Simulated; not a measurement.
# Converging the field response of a RbCl (001) film, part 2 of 3

Which settings does the induced dipole of a RbCl (001) film need, and which can be cut?

Plane-wave DFT, PBE, built-in PAW (the session's first sound run).

So far, equivalent conductor thickness p/(ε₀AE) (Å): step 2 (run, setting first choice) 9.57; step 5 (run, box 31.2 Å) 9.57; step 6 (run, box 31.2 Å (run 2)) 10.2; step 7 (single point, box 31.2 Å (run 3)) 9.59; step 8 (run, box 31.2 Å (run 3)) 9.57.

## 9. Single point, box 31.2 Å (run 4)

input.yaml

```yaml
crystal:
  lattice:
    - [4.65276262, 0.0, 0.0]
    - [0.0, 4.65276262, 0.0]
    - [0.0, 0.0, 31.16]
  atoms:
    - { symbol: Rb, position: [0.5, 0.5, 0.2888318357] }
    - { symbol: Cl, position: [0.0, 0.0, 0.2888318357] }
    - { symbol: Rb, position: [0.0, 0.0, 0.3944159178] }
    - { symbol: Cl, position: [0.5, 0.5, 0.3944159178] }
    - { symbol: Rb, position: [0.5, 0.5, 0.5] }
    - { symbol: Cl, position: [0.0, 0.0, 0.5] }
    - { symbol: Rb, position: [0.0, 0.0, 0.6055840822] }
    - { symbol: Cl, position: [0.5, 0.5, 0.6055840822] }
    - { symbol: Rb, position: [0.5, 0.5, 0.7111681643] }
    - { symbol: Cl, position: [0.0, 0.0, 0.7111681643] }
kpoints:
  mp_grid: { grid: [12, 12, 1] }
hamiltonian:
  xc: pbe
scf:
  occupations: { method: fixed }
  convergence: { dr2_threshold: 1.0e-10 }
efield:
  axis: 3
  dipole_correction: true
  ramp_position: 0.97
  ramp_width: 0.06
  amplitude: 0.1
output:
  write_potential: true
  write_density: true
  volumetric_format: npy
```

On the command line:

```
> dft run input.yaml --threads 4 --pin off --max-ram 6144MiB --backend cpu --events-out ev --progress --plain --runs-dir out
```

Numbers of over 12 decimals in the logs are rounded to 6 here.

Log:

```text
[...]
Crystal: 10 atoms, lattice volume = 674.558 Å³
Basis set: ecut = 420 eV, 13161 PW (Γ)
Bands: 50, of which v1, the nominal top of the filled ones, is band 40 counted from 1 (39 counted from 0)
Symmetry: 8 space group operations
k-points: 28 of 144
[...]
k-point 0: bands = [... 36 lower, -2.2552, -2.1319, -1.9673, -1.9673, 2.2838, 2.8799, 3.1821, 3.5420, ... 6 higher]
  k-point 1: bands = [... 36 lower, -2.2742, -2.1279, -2.0137, -1.9865, 2.3563, 2.9728, 3.2569, 3.6098, ... 6 higher]
  k-point 2: bands = [... 36 lower, -2.3255, -2.1437, -2.1146, -2.0383, 2.5539, 3.2309, 3.4681, 3.8023, ... 6 higher]
  k-point 27: bands = [... 36 lower, -2.4107, -2.1341, -2.1341, -2.0648, 3.9673, 3.9673, 4.4713, 4.4713, ... 6 higher]
[key lines of the parts left out:]
SCF converged after 11 iterations
Free energy (F): -21753.521473 eV
Fermi energy:    -1.967300 eV
Dipole field:    D = 0.030723 V/Å  (p = 0.114530 e·Å, saw-weighted, corrected)
```

The job ended after 60 s (4 threads of Arm Neoverse N1, shared host; peak memory 1.6 GiB; 3.9 min of CPU time).

The dipole corresponds to a conductor 9.573 Å thick, +0.00 % from the first choice, at 3.1 times its CPU time.

## 10. Single point, box 23.2 Å

The cell differs from the one that the last finished run ended in (c 31.160 → 23.160 Å).

input.yaml, the sections that differ from step 9:

```yaml
crystal:
  lattice:
    - [4.65276262, 0.0, 0.0]
    - [0.0, 4.65276262, 0.0]
    - [0.0, 0.0, 23.16]
  atoms:
    - { symbol: Rb, position: [0.5, 0.5, 0.2158894646] }
    - { symbol: Cl, position: [0.0, 0.0, 0.2158894646] }
    - { symbol: Rb, position: [0.0, 0.0, 0.3579447323] }
    - { symbol: Cl, position: [0.5, 0.5, 0.3579447323] }
    - { symbol: Rb, position: [0.5, 0.5, 0.5] }
    - { symbol: Cl, position: [0.0, 0.0, 0.5] }
    - { symbol: Rb, position: [0.0, 0.0, 0.6420552677] }
    - { symbol: Cl, position: [0.5, 0.5, 0.6420552677] }
    - { symbol: Rb, position: [0.5, 0.5, 0.7841105354] }
    - { symbol: Cl, position: [0.0, 0.0, 0.7841105354] }
kpoints:
  mp_grid: { grid: [6, 6, 1] }
# hamiltonian, scf, efield, output: as in step 9
```

Log:

```text
[...]
Crystal: 10 atoms, lattice volume = 501.372 Å³
Basis set: ecut = 420 eV, 9781 PW (Γ)
Bands: 50, of which v1, the nominal top of the filled ones, is band 40 counted from 1 (39 counted from 0)
Symmetry: 8 space group operations
k-points: 10 of 36
[...]
k-point 0: bands = [... 36 lower, -0.9641, -0.8409, -0.6763, -0.6763, 3.5981, 4.2407, 4.4508, 5.1573, ... 6 higher]
  k-point 1: bands = [... 36 lower, -1.0344, -0.8527, -0.8235, -0.7472, 3.8791, 4.5905, 4.7623, 5.4987, ... 6 higher]
  k-point 2: bands = [... 36 lower, -1.1699, -1.0836, -0.8837, -0.8374, 4.5356, 5.3482, 5.5807, 6.2212, ... 6 higher]
  k-point 9: bands = [... 36 lower, -1.1196, -0.8430, -0.8430, -0.7738, 5.2595, 5.2595, 5.7578, 5.7578, ... 6 higher]
[key lines of the parts left out:]
SCF converged after 11 iterations
Free energy (F): -21753.521350 eV
Fermi energy:    -0.676260 eV
Dipole field:    D = 0.041306 V/Å  (p = 0.114448 e·Å, saw-weighted, corrected)
```

Wall time 14 s (4 threads); peak memory 0.87 GiB.

The dipole corresponds to a conductor 9.566 Å thick, -0.07 % from the first choice, at 0.75 times its CPU time.

## 11. Run, box 27.2 Å

The cell differs from the one that the last finished run ended in (c 23.160 → 27.160 Å).

input.yaml, the sections that differ from step 10:

```yaml
crystal:
  lattice:
    - [4.65276262, 0.0, 0.0]
    - [0.0, 4.65276262, 0.0]
    - [0.0, 0.0, 27.16]
  atoms:
    - { symbol: Rb, position: [0.5, 0.5, 0.2577319588] }
    - { symbol: Cl, position: [0.0, 0.0, 0.2577319588] }
    - { symbol: Rb, position: [0.0, 0.0, 0.3788659794] }
    - { symbol: Cl, position: [0.5, 0.5, 0.3788659794] }
    - { symbol: Rb, position: [0.5, 0.5, 0.5] }
    - { symbol: Cl, position: [0.0, 0.0, 0.5] }
    - { symbol: Rb, position: [0.0, 0.0, 0.6211340206] }
    - { symbol: Cl, position: [0.5, 0.5, 0.6211340206] }
    - { symbol: Rb, position: [0.5, 0.5, 0.7422680412] }
    - { symbol: Cl, position: [0.0, 0.0, 0.7422680412] }
# kpoints, hamiltonian, scf, efield, output: as in step 10
```

Log:

```text
[...]
Crystal: 10 atoms, lattice volume = 587.965 Å³
Basis set: ecut = 420 eV, 11451 PW (Γ)
Bands: 50, of which v1, the nominal top of the filled ones, is band 40 counted from 1 (39 counted from 0)
Symmetry: 8 space group operations
k-points: 10 of 36
[...]
k-point 0: bands = [... 36 lower, -1.7045, -1.5817, -1.4171, -1.4171, 2.8409, 3.4437, 3.7510, 4.3239, ... 6 higher]
  k-point 1: bands = [... 36 lower, -1.7748, -1.5935, -1.5643, -1.4881, 3.1142, 3.7953, 4.0489, 4.6216, ... 6 higher]
  k-point 2: bands = [... 36 lower, -1.9103, -1.8242, -1.6246, -1.5783, 3.7605, 4.5737, 4.8234, 5.3227, ... 6 higher]
  k-point 9: bands = [... 36 lower, -1.8600, -1.5838, -1.5838, -1.5147, 4.5180, 4.5180, 5.0216, 5.0216, ... 6 higher]
[key lines of the parts left out:]
SCF converged after 11 iterations
Free energy (F): -21753.521440 eV
Fermi energy:    -1.417080 eV
Dipole field:    D = 0.035249 V/Å  (p = 0.114536 e·Å, saw-weighted, corrected)
```

Run time: 17 s. Hardware: 4 threads; peak memory 0.99 GiB.

The dipole corresponds to a conductor 9.574 Å thick, +0.00 % from the first choice, at 0.88 times its CPU time.

## 12. Run, box 39.2 Å

The cell differs from the one that the last finished run ended in (c 27.160 → 39.160 Å).

input.yaml, the sections that differ from step 11:

```yaml
crystal:
  lattice:
    - [4.65276262, 0.0, 0.0]
    - [0.0, 4.65276262, 0.0]
    - [0.0, 0.0, 39.16]
  atoms:
    - { symbol: Rb, position: [0.5, 0.5, 0.3319713994] }
    - { symbol: Cl, position: [0.0, 0.0, 0.3319713994] }
    - { symbol: Rb, position: [0.0, 0.0, 0.4159856997] }
    - { symbol: Cl, position: [0.5, 0.5, 0.4159856997] }
    - { symbol: Rb, position: [0.5, 0.5, 0.5] }
    - { symbol: Cl, position: [0.0, 0.0, 0.5] }
    - { symbol: Rb, position: [0.0, 0.0, 0.5840143003] }
    - { symbol: Cl, position: [0.5, 0.5, 0.5840143003] }
    - { symbol: Rb, position: [0.5, 0.5, 0.6680286006] }
    - { symbol: Cl, position: [0.0, 0.0, 0.6680286006] }
# kpoints, hamiltonian, scf, efield, output: as in step 11
```

Log:

```text
[...]
Crystal: 10 atoms, lattice volume = 847.744 Å³
Basis set: ecut = 420 eV, 16547 PW (Γ)
Bands: 50, of which v1, the nominal top of the filled ones, is band 40 counted from 1 (39 counted from 0)
Symmetry: 8 space group operations
k-points: 10 of 36
[...]
k-point 0: bands = [... 36 lower, -3.0186, -2.8956, -2.7309, -2.7309, 1.5165, 2.1032, 2.2899, 2.5387, ... 6 higher]
  k-point 1: bands = [... 36 lower, -3.0889, -2.9074, -2.8782, -2.8019, 1.7845, 2.4334, 2.5360, 2.8239, ... 6 higher]
  k-point 2: bands = [... 36 lower, -3.2244, -3.1382, -2.9384, -2.8921, 2.4238, 3.1068, 3.2616, 3.5711, ... 6 higher]
  k-point 9: bands = [... 36 lower, -3.1742, -2.8977, -2.8977, -2.8285, 3.2039, 3.2039, 3.7077, 3.7077, ... 6 higher]
[key lines of the parts left out:]
SCF converged after 11 iterations
Free energy (F): -21753.521397 eV
Fermi energy:    -2.730927 eV
Dipole field:    D = 0.024448 V/Å  (p = 0.114539 e·Å, saw-weighted, corrected)
```

Wall time 25 s (4 threads); peak memory 1.3 GiB.

The dipole corresponds to a conductor 9.574 Å thick, +0.01 % from the first choice, at 1.3 times its CPU time.

## 13. Single point, box 31.2 Å (run 5)

input.yaml, the sections that differ from step 12:

```yaml
crystal:
  lattice:
    - [4.65276262, 0.0, 0.0]
    - [0.0, 4.65276262, 0.0]
    - [0.0, 0.0, 31.16]
  atoms:
    - { symbol: Rb, position: [0.5, 0.5, 0.2888318357] }
    - { symbol: Cl, position: [0.0, 0.0, 0.2888318357] }
    - { symbol: Rb, position: [0.0, 0.0, 0.3944159178] }
    - { symbol: Cl, position: [0.5, 0.5, 0.3944159178] }
    - { symbol: Rb, position: [0.5, 0.5, 0.5] }
    - { symbol: Cl, position: [0.0, 0.0, 0.5] }
    - { symbol: Rb, position: [0.0, 0.0, 0.6055840822] }
    - { symbol: Cl, position: [0.5, 0.5, 0.6055840822] }
    - { symbol: Rb, position: [0.5, 0.5, 0.7111681643] }
    - { symbol: Cl, position: [0.0, 0.0, 0.7111681643] }
efield:
  axis: 3
  dipole_correction: true
  ramp_position: 0.97
  ramp_width: 0.06
  amplitude: 0.005
# kpoints, hamiltonian, scf, output: as in step 12
```

Log:

```text
[...]
Crystal: 10 atoms, lattice volume = 674.558 Å³
Basis set: ecut = 420 eV, 13161 PW (Γ)
Bands: 50, of which v1, the nominal top of the filled ones, is band 40 counted from 1 (39 counted from 0)
Symmetry: 8 space group operations
k-points: 10 of 36
[...]
k-point 0: bands = [... 36 lower, -2.2582, -2.2582, -2.2307, -2.2307, 2.5722, 2.7147, 3.2238, 3.7881, ... 6 higher]
  k-point 1: bands = [... 36 lower, -2.3968, -2.3316, -2.3301, -2.3024, 2.8967, 2.9962, 3.5335, 4.0819, ... 6 higher]
  k-point 2: bands = [... 36 lower, -2.4680, -2.4401, -2.4143, -2.3658, 3.6071, 3.6639, 4.3348, 4.7334, ... 6 higher]
  k-point 9: bands = [... 36 lower, -2.3863, -2.3863, -2.3627, -2.3041, 4.0284, 4.0284, 4.4647, 4.4647, ... 6 higher]
[key lines of the parts left out:]
SCF converged after 11 iterations
Free energy (F): -21753.515759 eV
Fermi energy:    -2.230692 eV
Dipole field:    D = 0.001536 V/Å  (p = 0.005726 e·Å, saw-weighted, corrected)
```

Elapsed: 20 s, on 4 threads; peak memory 1.1 GiB.

The dipole corresponds to a conductor 9.573 Å thick, -0.00 % from the first choice, at 1.0 times its CPU time.

## 14. Run, box 31.2 Å (run 4)

Changes to input.yaml since step 13:

```diff
@@ -28,3 +28,3 @@
   ramp_width: 0.06
-  amplitude: 0.005
+  amplitude: 0.03
 output:
```

Log:

```text
[...]
Crystal: 10 atoms, lattice volume = 674.558 Å³
Basis set: ecut = 420 eV, 13161 PW (Γ)
Bands: 50, of which v1, the nominal top of the filled ones, is band 40 counted from 1 (39 counted from 0)
Symmetry: 8 space group operations
k-points: 10 of 36
[...]
k-point 0: bands = [... 36 lower, -2.3247, -2.2998, -2.1617, -2.1617, 2.5232, 2.7543, 3.2207, 3.7497, ... 6 higher]
  k-point 1: bands = [... 36 lower, -2.3978, -2.3350, -2.2880, -2.2331, 2.8270, 3.0583, 3.5285, 4.0234, ... 6 higher]
  k-point 2: bands = [... 36 lower, -2.5197, -2.4585, -2.3702, -2.3116, 3.5066, 3.7604, 4.3255, 4.6796, ... 6 higher]
  k-point 9: bands = [... 36 lower, -2.4127, -2.3227, -2.3227, -2.2506, 4.0227, 4.0227, 4.4656, 4.4656, ... 6 higher]
[key lines of the parts left out:]
SCF converged after 11 iterations
Free energy (F): -21753.516260 eV
Fermi energy:    -2.161663 eV
Dipole field:    D = 0.009216 V/Å  (p = 0.034356 e·Å, saw-weighted, corrected)
```

It took 19 s on 4 threads; peak memory 1.1 GiB; 75 s of CPU time.

The dipole corresponds to a conductor 9.573 Å thick, -0.01 % from the first choice, at 1.00 times its CPU time.

## 15. Single point, box 31.2 Å (run 6)

Changes to input.yaml since step 14:

```diff
@@ -28,3 +28,3 @@
   ramp_width: 0.06
-  amplitude: 0.03
+  amplitude: 0.3
 output:
```

Log:

```text
[...]
Crystal: 10 atoms, lattice volume = 674.558 Å³
Basis set: ecut = 420 eV, 13161 PW (Γ)
Bands: 50, of which v1, the nominal top of the filled ones, is band 40 counted from 1 (39 counted from 0)
Symmetry: 8 space group operations
k-points: 10 of 36
[...]
k-point 0: bands = [... 36 lower, -1.9804, -1.5954, -1.4126, -1.4126, 1.3761, 2.1509, 2.8952, 3.4456, ... 6 higher]
  k-point 1: bands = [... 36 lower, -2.0500, -1.5935, -1.5785, -1.4831, 1.5927, 2.4043, 3.2381, 3.7879, ... 6 higher]
  k-point 2: bands = [... 36 lower, -2.1845, -1.8750, -1.6190, -1.5859, 2.1809, 3.0426, 4.0560, 4.2125, ... 6 higher]
  k-point 9: bands = [... 36 lower, -2.1424, -1.5843, -1.5843, -1.5167, 3.5998, 3.5998, 4.3053, 4.3905, ... 6 higher]
[key lines of the parts left out:]
SCF converged after 11 iterations
Free energy (F): -21753.567300 eV
Fermi energy:    -1.412555 eV
Dipole field:    D = 0.092239 V/Å  (p = 0.343854 e·Å, saw-weighted, corrected)
```

Elapsed: 20 s, on 4 threads; peak memory 1.1 GiB; 77 s of CPU time.

The dipole corresponds to a conductor 9.581 Å thick, +0.08 % from the first choice, at 1.0 times its CPU time.

## 16. Run, box 31.2 Å (run 5)

Changes to input.yaml since step 15:

```diff
@@ -22,3 +22,3 @@
   occupations: { method: fixed }
-  convergence: { dr2_threshold: 1.0e-10 }
+  convergence: { dr2_threshold: 0.0001 }
 efield:
@@ -28,3 +28,3 @@
   ramp_width: 0.06
-  amplitude: 0.3
+  amplitude: 0.1
 output:
```

Log:

```text
[...]
Crystal: 10 atoms, lattice volume = 674.558 Å³
Basis set: ecut = 420 eV, 13161 PW (Γ)
Bands: 50, of which v1, the nominal top of the filled ones, is band 40 counted from 1 (39 counted from 0)
Symmetry: 8 space group operations
k-points: 10 of 36
[...]
k-point 0: bands = [... 36 lower, -2.2554, -2.1320, -1.9673, -1.9673, 2.2834, 2.8795, 3.1816, 3.5417, ... 6 higher]
  k-point 1: bands = [... 36 lower, -2.3257, -2.1438, -2.1146, -2.0383, 2.5534, 3.2305, 3.4676, 3.8019, ... 6 higher]
  k-point 2: bands = [... 36 lower, -2.4612, -2.3747, -2.1748, -2.1285, 3.1954, 4.0224, 4.1874, 4.4700, ... 6 higher]
  k-point 9: bands = [... 36 lower, -2.4109, -2.1341, -2.1341, -2.0649, 3.9670, 3.9670, 4.4710, 4.4710, ... 6 higher]
[key lines of the parts left out:]
SCF converged after 7 iterations
Free energy (F): -21753.521471 eV
Fermi energy:    -1.967324 eV
Dipole field:    D = 0.030729 V/Å  (p = 0.114554 e·Å, saw-weighted, corrected)
```

The job ended after 17 s (4 threads; peak memory 1.1 GiB).

The dipole corresponds to a conductor 9.575 Å thick, +0.02 % from the first choice, at 0.90 times its CPU time.

## 17. Run, box 31.2 Å (run 6)

Changes to input.yaml since step 16:

```diff
@@ -22,3 +22,3 @@
   occupations: { method: fixed }
-  convergence: { dr2_threshold: 0.0001 }
+  convergence: { dr2_threshold: 1.0e-06 }
 efield:
```

Log:

```text
[...]
Crystal: 10 atoms, lattice volume = 674.558 Å³
Basis set: ecut = 420 eV, 13161 PW (Γ)
Bands: 50, of which v1, the nominal top of the filled ones, is band 40 counted from 1 (39 counted from 0)
Symmetry: 8 space group operations
k-points: 10 of 36
[...]
k-point 0: bands = [... 36 lower, -2.2554, -2.1320, -1.9673, -1.9673, 2.2834, 2.8795, 3.1816, 3.5417, ... 6 higher]
  k-point 1: bands = [... 36 lower, -2.3257, -2.1438, -2.1146, -2.0383, 2.5534, 3.2305, 3.4676, 3.8019, ... 6 higher]
  k-point 2: bands = [... 36 lower, -2.4612, -2.3748, -2.1748, -2.1285, 3.1954, 4.0224, 4.1874, 4.4700, ... 6 higher]
  k-point 9: bands = [... 36 lower, -2.4109, -2.1341, -2.1341, -2.0649, 3.9670, 3.9670, 4.4710, 4.4710, ... 6 higher]
[key lines of the parts left out:]
SCF converged after 7 iterations
Free energy (F): -21753.521471 eV
Fermi energy:    -1.967336 eV
Dipole field:    D = 0.030734 V/Å  (p = 0.114571 e·Å, saw-weighted, corrected)
```

Wall time 18 s (4 threads); peak memory 1.1 GiB.

The dipole corresponds to a conductor 9.577 Å thick, +0.04 % from the first choice, at 0.91 times its CPU time.

## 18. Run, box 31.2 Å (run 7)

Changes to input.yaml since step 17:

```diff
@@ -22,3 +22,3 @@
   occupations: { method: fixed }
-  convergence: { dr2_threshold: 1.0e-06 }
+  convergence: { dr2_threshold: 1.0e-08 }
 efield:
```

Log:

```text
[...]
Crystal: 10 atoms, lattice volume = 674.558 Å³
Basis set: ecut = 420 eV, 13161 PW (Γ)
Bands: 50, of which v1, the nominal top of the filled ones, is band 40 counted from 1 (39 counted from 0)
Symmetry: 8 space group operations
k-points: 10 of 36
[...]
k-point 0: bands = [... 36 lower, -2.2552, -2.1319, -1.9673, -1.9673, 2.2838, 2.8799, 3.1820, 3.5420, ... 6 higher]
  k-point 1: bands = [... 36 lower, -2.3255, -2.1437, -2.1146, -2.0383, 2.5538, 3.2308, 3.4680, 3.8022, ... 6 higher]
  k-point 2: bands = [... 36 lower, -2.4610, -2.3747, -2.1748, -2.1285, 3.1958, 4.0227, 4.1878, 4.4704, ... 6 higher]
  k-point 9: bands = [... 36 lower, -2.4108, -2.1341, -2.1341, -2.0648, 3.9673, 3.9673, 4.4713, 4.4713, ... 6 higher]
[key lines of the parts left out:]
SCF converged after 9 iterations
Free energy (F): -21753.521471 eV
Fermi energy:    -1.967307 eV
Dipole field:    D = 0.030723 V/Å  (p = 0.114531 e·Å, saw-weighted, corrected)
```

Elapsed: 18 s, on 4 threads; peak memory 1.1 GiB; 70 s of CPU time.

The dipole corresponds to a conductor 9.573 Å thick, +0.00 % from the first choice, at 0.93 times its CPU time.

## 19. Run, box 31.2 Å (run 8)

This step: plane-wave DFT, LDA, built-in PAW.

Changes to input.yaml since step 18:

```diff
@@ -19,6 +19,6 @@
 hamiltonian:
-  xc: pbe
+  xc: lda
 scf:
   occupations: { method: fixed }
-  convergence: { dr2_threshold: 1.0e-08 }
+  convergence: { dr2_threshold: 1.0e-10 }
 efield:
```

Log:

```text
[...]
Crystal: 10 atoms, lattice volume = 674.558 Å³
Basis set: ecut = 420 eV, 13161 PW (Γ)
Bands: 50, of which v1, the nominal top of the filled ones, is band 40 counted from 1 (39 counted from 0)
Symmetry: 8 space group operations
k-points: 10 of 36
[...]
k-point 0: bands = [... 36 lower, -2.5103, -2.4037, -2.2363, -2.2363, 1.8848, 2.3555, 2.8110, 3.2669, ... 6 higher]
  k-point 1: bands = [... 36 lower, -2.5848, -2.4241, -2.3874, -2.3116, 2.2405, 2.7228, 3.1173, 3.5382, ... 6 higher]
  k-point 2: bands = [... 36 lower, -2.7281, -2.6570, -2.4560, -2.4015, 3.0087, 3.5872, 3.8492, 4.2006, ... 6 higher]
  k-point 9: bands = [... 36 lower, -2.6771, -2.4135, -2.4135, -2.3349, 3.3960, 3.3960, 3.9318, 3.9318, ... 6 higher]
[key lines of the parts left out:]
SCF converged after 11 iterations
Free energy (F): -21093.139837 eV
Fermi energy:    -2.236272 eV
Dipole field:    D = 0.031277 V/Å  (p = 0.116596 e·Å, saw-weighted, corrected)
```

The job ended after 19 s (4 threads; peak memory 1.1 GiB).

The dipole corresponds to a conductor 9.746 Å thick, +1.80 % from the first choice, at 0.98 times its CPU time.

(Part 2 of 3 ends here.)

[Logs are printed without paths, hosts, clocks, repeated set-up lines and the standing remarks that a program may print on its own settings, such as how far it seeks lower states.]

[Hosts, paths, dates, database ids (printed as entryN), source tags and the programs' standing remarks are cut or masked in the printed files.]

[Maps of the electrostatic potential energy from the program leave out the sawtooth potential of an applied field or a dipole correction, so their vacuum need not be flat; planar profiles and work functions include it.]
